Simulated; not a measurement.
Computed results, one entry a study.

## Doping HfZr2 in the C11b ordering with electrons and holes

The structure is tetragonal, space group I4/mmm (No. 139). The conventional cell has a = 3.193 Å, b = 3.193 Å, c = 13.533 Å, α = 90.00°, β = 90.00°, γ = 90.00°. Nearest to Hf lie 8 Zr at 3.17 Å and 4 Hf at 3.19 Å. Nearest to Zr lie 4 Hf at 3.17 Å and 8 Zr at 3.19 to 3.24 Å. Farther neighbours are not listed.

* method: DFT PBE, scalar-relativistic, plane waves, PAW; PAW set soft_1
* program: unnamed code
* settings of one run: cutoff 420 eV, 8×8×8 k-mesh, Methfessel-Paxton occupations, smearing width 0.2 eV, 12×12×12 scattering mesh, 2×2×2 q-mesh, PAW set soft 1
* cost: 8 runs, 47 min in all on 4 threads of Arm Neoverse V2, shared host (the runs of this entry)
* notes: The structure was built from a prototype and need not be the compound’s stable phase. The program’s warnings: phonon interpolation lacks quadrupole term and symmetry narrowed by fft grid. The resistivity is not converged: the component that moves most changes by 16 % between the two finest meshes at 300 K. No spin–orbit coupling, which matters for Hf. The structure is a hand-built model. With +0.3 and +0.6 electrons a cell a mode turns imaginary on these meshes. At 800 K the mean free path from ρℓ/ρ falls to about 0.66 nm in the direction where it is shortest, a few atomic spacings, where real metals begin to saturate below the Boltzmann values. In the run quoted no mode is imaginary at the wavevectors of the 2×2×2 mesh; another run of the session found or stopped at an imaginary mode. Only scattering by harmonic phonons counts; impurities, grain boundaries and thermal expansion are left out. The structure was built by hand as an ordered model, and its stability against other phases was not tested.
* run: PBE, q 2×2×2, k 8×8×8, scattering 12×12×12
* coupling constant λ: 1.08
* log mean phonon energy ħω_log: 11.4 meV
* states at the Fermi level: 2.25 states/eV/spin/cell
* resistivity at 300 K: 34.5, 34.5, 43.4 μΩ cm (xx, yy, zz)
* Drude plasma energy: 6.01, 6.01, 5.30 eV (xx, yy, zz)
* resistivity times mean free path: 6.32, 6.32, 8.27 × 10⁻¹⁶ Ω m² (xx, yy, zz)
* Hall coefficient at 300 K: -5.1, -5.1, -10 (field along x, y, z) × 10⁻¹¹ m³/C
* change between its two finest scattering meshes: λ 17 %, resistivity at 300 K 16 %
* time of that run: 10 min
* -0.6 electrons a cell: N(E_F), λ, ρ(300 K): 2.32 states/eV a spin, 0.988, 33.9 μΩ cm
* -0.3 electrons a cell: N(E_F), λ, ρ(300 K): 2.21 states/eV a spin, 0.979, 35.1 μΩ cm
* +0 electrons a cell: N(E_F), λ, ρ(300 K): 2.25 states/eV a spin, 1.08, 37.5 μΩ cm

Over the 3 runs that ended, ρ(300 K) of HfZr2 in the C11b ordering spans 33.9 to 37.5 μΩ cm and λ 0.979 to 1.08; the run with q 2×2×2, k 8×8×8, scattering 12×12×12 lies farthest from the median resistivity of 35.1 (+7 %). λ does not simply follow the density of states here, so the phonons or the matrix elements over the Fermi surface change with the filling too.

[Hosts, paths, dates, database ids (printed as entryN), source tags and the programs' standing remarks are cut or masked in the printed files.]
